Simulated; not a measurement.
# A ladder of settings on graphene/1T-TiSe2 heterobilayer (65 atoms), part 2 of 2

Aim: see how far forces and energy of graphene/1T-TiSe2 heterobilayer (65 atoms) move when the settings change, and what each change costs. A setting counts as converged where the r.m.s. difference of forces stays under 1 % of the r.m.s. force.

Kohn-Sham DFT, PBE+D3(BJ), PAW (set soft_2, large core), plane waves.

The cell: 38 C, 9 Ti and 18 Se. Beside vacuum, support functions can miss their usual error bounds without a warning. The main run has no spin polarisation.

So far. Step 7 (Accuracy high): Forces differ from the reference by 0.006 meV/Å r.m.s., 0.0013 % of their size, well within a tolerance of 1 %. Step 8 (Support functions medium): Forces differ from the reference by 0.46 meV/Å r.m.s., 0.10 % of their size, well within a tolerance of 1 %; the energy by -2.6 meV/atom.

### Step 10. What the reference run shows (continued)

Valence density in the ca plane at fractional y = 0.016, with atoms of C and Se within 0.2 Å of it. It is the smooth field of the valence electrons, not physical close to the nuclei.

Ten even steps from '0' (0.0 e/Å³) to '9' (2.0 e/Å³), each cell a mean:
```
00000000000001210000012211001110000000000000
00000000000014641000001100012332000000000000
00000000000026962000000000023233100000000000
00000000000016972000000000123114200000000000
00000000000015962000000000023333100000000000
00000000000026962000011110012221000000000000
00000000000016962000123221000000000000000000
00000000000013531000123321000000000000000000
00000000000001110000012211001110000000000000
00000000000001110000001100012332000000000000
00000000000013431000000000023223100000000000
00000000000015962000000000023114200000000000
00000000000014751000000000013333100000000000
00000000000012431000011110011221000000000000
00000000000012321000123211000000000000000000
00000000000014641000123321000000000000000000
00000000000015961000012211001110000000000000
00000000000014751000001100012332000000000000
00000000000013541000000000123233100000000000
00000000000014741000000000123124100000000000
00000000000016962000000000023333100000000000
00000000000014751000011110012221000000000000
00000000000001210000123321000000000000000000
00000000000000000000123321000000000000000000
```
Columns run along c (18.5 Å), rows up along a (10.7 Å). Atoms in or near the plane, at fractional coordinates: C at (0.33, 0.88), C at (0.33, 0.75), Se at (0.68, 0.53), Se at (0.67, 0.86), Se at (0.67, 0.20).

Mean Löwdin charges: C +0.04, Se -0.32, Ti +0.80 e (they miss 0.80 % of the electrons, so they add up to more than the cell's charge). Just under the Fermi level the largest share is C p (61 % of the projected weight), just over it Ti d (76 % of the projected weight). The potential slopes across the vacuum by 0.032 eV/Å: the slab bears a dipole, and with periodic images along the normal there is no flat vacuum level to read.

### Step 11. Structure statistics

These statistics describe the geometry on which the runs were made.

Normalised to the volume that the atoms fill. Pair distribution functions g(r), in bins of 0.2 Å:

```csv
r (Å),total,C-C,C-Se,C-Ti,Se-Se,Se-Ti,Ti-Ti
1.30,0.58,1.71,0.00,0.00,0.00,0.00,0.00
1.50,3.88,11.35,0.00,0.00,0.00,0.00,0.00
1.70,0.00,0.00,0.00,0.00,0.00,0.00,0.00
1.90,0.00,0.00,0.00,0.00,0.00,0.00,0.00
2.10,0.00,0.00,0.00,0.00,0.00,0.00,0.00
2.30,0.00,0.00,0.00,0.00,0.00,0.00,0.00
2.50,4.26,8.75,0.00,0.00,0.00,16.50,0.00
2.70,0.04,0.06,0.00,0.00,0.00,0.30,0.00
2.90,1.10,3.23,0.00,0.00,0.00,0.00,0.00
3.10,0.00,0.00,0.00,0.00,0.00,0.00,0.00
3.30,0.01,0.00,0.04,0.00,0.00,0.00,0.00
3.50,1.23,0.00,0.68,0.00,8.75,0.00,17.55
3.70,1.78,3.77,0.57,0.00,4.02,0.00,0.00
3.90,0.19,0.00,0.58,0.00,0.00,0.00,0.00
4.10,0.15,0.00,0.47,0.00,0.00,0.00,0.00
4.30,1.55,2.92,0.53,0.00,0.00,4.95,0.00
4.50,0.22,0.00,0.48,0.00,0.00,0.84,0.00
4.70,0.14,0.00,0.42,0.00,0.00,0.00,0.00
4.90,0.97,2.20,0.47,0.40,0.00,0.00,0.00
5.10,1.11,2.02,0.39,0.79,2.10,0.00,0.00
5.30,0.25,0.00,0.38,0.77,0.00,0.00,0.00
5.50,0.29,0.00,0.48,0.84,0.00,0.00,0.00
5.70,1.03,0.82,0.30,0.72,0.00,6.95,0.00
5.90,0.24,0.00,0.36,0.73,0.00,0.00,0.00
6.10,1.04,1.38,0.40,0.66,2.92,0.00,5.85
6.30,0.43,0.01,0.25,0.81,2.84,0.00,0.00
6.50,1.15,2.51,0.62,0.57,0.00,0.00,0.00
6.70,0.30,0.00,0.64,0.54,0.00,0.00,0.00
```

Bonds by pair of elements; cutoffs follow the first minimum of g(r), held within bounds set by covalent radii, and pairs that aren't listed don't count as bonded:

```csv
pair A-B,cutoff (Å),bonds,mean length (Å),spread (Å),shortest (Å),B about A,A about B
C-C,1.82,57,1.41,0.013,1.38,3,3
Se-Ti,3.28,54,2.57,0.013,2.54,3,6
```

How many atoms have how many bonded neighbours:

```csv
element,mean,3,6
C,3,38,0
Se,3,18,0
Ti,6,0,9
```

Bond angles, per cent of each kind in bins of 5°:

```csv
angle (°),Se-Ti-Se,C-C-C,Ti-Se-Ti
85–90,40.0,0.0,100.0
90–95,40.0,0.0,0.0
95–100,0.0,0.0,0.0
100–105,0.0,0.0,0.0
105–110,0.0,0.0,0.0
110–115,0.0,0.0,0.0
115–120,0.0,47.4,0.0
120–125,0.0,52.6,0.0
125–130,0.0,0.0,0.0
130–135,0.0,0.0,0.0
135–140,0.0,0.0,0.0
140–145,0.0,0.0,0.0
145–150,0.0,0.0,0.0
150–155,0.0,0.0,0.0
155–160,0.0,0.0,0.0
160–165,0.0,0.0,0.0
165–170,0.0,0.0,0.0
170–175,0.0,0.0,0.0
175–180,20.0,0.0,0.0
```

Bond angles (no mean is given where the spread exceeds 20°):

```csv
angle,count,mean (°),spread (°)
Se-Ti-Se,135,-,-
C-C-C,114,120,0.9
Ti-Se-Ti,54,87.5,0.4
```

First main peaks of g(r), for some of the pairs, lie near 1.42 Å (C-C), 3.61 Å (Se-Se), 2.57 Å (Se-Ti) and 3.56 Å (Ti-Ti). With the cutoffs above, all C atoms have 3, all Se atoms have 3 and all Ti atoms have 6 bonded neighbours.

The surroundings of C34, which bears the longest force, nearest first, numbered as they follow in the input and with coordinates relative to it.

```csv
atom,x,y,z,distance (Å),bonds,Löwdin charge (e),Fx,Fy,Fz (eV/Å)
C34,0.00,0.00,0.00,0.00,3,0.04,-1.89,0.25,0.25
C37,1.37,-0.16,0.02,1.38,3,0.04,0.94,-0.30,-0.10
C31,-0.86,-1.12,0.01,1.41,3,0.04,0.07,-0.80,-0.01
C33,-0.59,1.29,0.04,1.41,3,0.04,0.43,0.45,-0.29
C4,2.21,0.95,0.02,2.40,3,0.04,1.18,0.99,-0.20
C38,1.93,-1.45,0.02,2.42,3,0.04,0.19,-1.10,0.19
C36,0.26,2.43,0.02,2.44,3,0.04,0.55,-0.36,0.03
C32,-0.31,-2.43,0.02,2.45,3,0.04,0.17,-0.09,-0.29
C26,-2.26,-0.97,0.00,2.46,3,0.04,-0.66,-0.15,0.13
C28,-2.00,1.44,0.03,2.46,3,0.04,0.85,0.35,-0.02
```

The column of bonds counts only the pairs C-C within 1.82 Å, Se-Ti within 3.28 Å; other neighbours, such as metal atoms beside each other in a compound, aren't counted, and periodic images can show an atom twice.

### Step 12. Summary of results

| Quantity | Value |
| --- | --- |
| free energy per atom | -1207.4408 eV/atom |
| r.m.s. force component | 0.4443 eV/Å |
| wall time of the 7 DFT runs | 6.1 min |

In words: Tightening the reference moves its forces by 0.084 % with a cutoff of 600 eV and 0.0013 % with the preset high at the same cutoff, within the tolerance. No finished run tests a denser k-mesh on its own, so convergence there is open, and in a cell without a clear gap sampling can be the largest error. Of the other numerical variants, support functions medium (0.10 %) stays within 1 % of the reference; Γ point alone (14 %) lies over 1 %. Among the changes of functional, dispersion, potentials or spin set against this reference, functional PBEsol+D3(BJ) moves the forces most, by 75 meV/Å r.m.s. (17 %). Differences between support functions and plane waves include what basis error the plane-wave run still has.

No gap is quoted, since levels at the Fermi energy are partly filled. With the cutoffs above, all C atoms have 3, all Se atoms have 3 and all Ti atoms have 6 bonded neighbours.

Caveats: The geometry was built by rule, was displaced at random and isn't relaxed at this level: its force components are 0.44 eV/Å r.m.s. The slab bears a dipole and has periodic images along its normal, so a spurious field crosses the vacuum.

Measured cost of this study's runs, whether or not they are used above (Ti9C38Se18, 65 atoms), all on 8 threads of Intel Xeon Platinum 8488C (Sapphire Rapids), shared host:

| run | level | k-mesh | cutoff | runs | wall time |
| --- | --- | --- | --- | --- | --- |
| SCF and DOS | PBE+D3(BJ) | 2×2×1 | 420 eV | 2 | 34 to 35 s each |
| SCF and DOS (altered settings) | PBE+D3(BJ) | 1×1×1 | 420 eV | 1 | 9.8 s |
| SCF and DOS | PBE+D3(BJ) | 2×2×1 | 820 eV | 1 | 2.4 min |
| SCF and DOS | PBE+D3(BJ) | 2×2×1 | 600 eV | 1 | 63 s |
| SCF and DOS | PBEsol+D3(BJ) | 2×2×1 | 420 eV | 1 | 38 s |
| SCF | PBE+D3(BJ), medium-accuracy support functions | 2×2×1 | 420 eV | 1 | 38 s |

[Logs are printed without paths, hosts, clocks, repeated set-up lines and the standing remarks that a program may print on its own settings, such as how far it seeks lower states.]

[Hosts, paths, dates, database ids (printed as entryN), source tags and the programs' standing remarks are cut or masked in the printed files.]
